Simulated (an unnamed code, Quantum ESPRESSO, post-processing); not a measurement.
```
! title: Ballistic transmission: vacuum gap of 6.0 Å between two Al(111) faces
! method: plane-wave DFT, PBE, GBRV ultrasoft pseudopotentials (and 3 further levels or steps)
! program: Quantum ESPRESSO 7.5, the unnamed code and post-processing
! settings of one run: cutoff 40 Ry, smearing, Marzari-Vanderbilt smearing, smearing width 0.01 Ry, SCF threshold 1.00e-7 Ry, gbrv-pbe-1.5 potentials, 10×10×1 k-mesh, mpi ranks 2, pools 2, omp threads 1
! notes: Points with over 2.5 times the mean carry 52 % of T, so the mean leans on few points, and the mesh was not tested. The geometry is as built, not relaxed, and the leads are short. Semilocal functionals lack the image potential in a vacuum gap.
! conductance from T at the Fermi level, a cell (G₀ = 2e²/h): 0.0119 G₀
! conductance per area: 13.0 S/μm²
! lead channels per spin: 1.51
! the same conductance by the unnamed code: 0.0111 G₀
CELL_PARAMETERS angstrom
2.85671 0.00000 0.00000
1.42836 2.47398 0.00000
0.00000 0.00000 45.65242
ATOMIC_POSITIONS crystal
Al 0.00000 0.00000 0.00000
Al 0.33333 0.33333 0.05109
Al 0.66667 0.66667 0.10218
Al 0.00000 0.00000 0.15328
Al 0.33333 0.33333 0.20437
Al 0.66667 0.66667 0.25546
Al 0.00000 0.00000 0.30655
Al 0.33333 0.33333 0.35765
Al 0.66667 0.66667 0.40874
Al 0.00000 0.00000 0.54017
Al 0.33333 0.33333 0.59126
Al 0.66667 0.66667 0.64235
Al 0.00000 0.00000 0.69345
Al 0.33333 0.33333 0.74454
Al 0.66667 0.66667 0.79563
Al 0.00000 0.00000 0.84672
Al 0.33333 0.33333 0.89782
Al 0.66667 0.66667 0.94891
```

Wall times in the study that this comes from, which may hold more runs than are used here (PBE, Al, 18 atoms), on shared hosts:

| program | run | k-mesh | cutoff | hardware | runs | wall time |
| --- | --- | --- | --- | --- | --- | --- |
| unnamed code | SCF and transmission | 10×10×1 | 420 eV | 2 threads of Arm Neoverse N1 | 1 | 31 s |

Each time is that of one step. Some steps read the files of earlier runs, which need not all be listed here.

[Logs are printed without paths, hosts, clocks, repeated set-up lines and the standing remarks that a program may print on its own settings, such as how far it seeks lower states.]

[Hosts, paths, dates, database ids (printed as entryN), source tags and the programs' standing remarks are cut or masked in the printed files.]

[Maps of the electrostatic potential energy from the unnamed code leave out the sawtooth potential of an applied field or a dipole correction, so their vacuum need not be flat; planar profiles and work functions include it.]
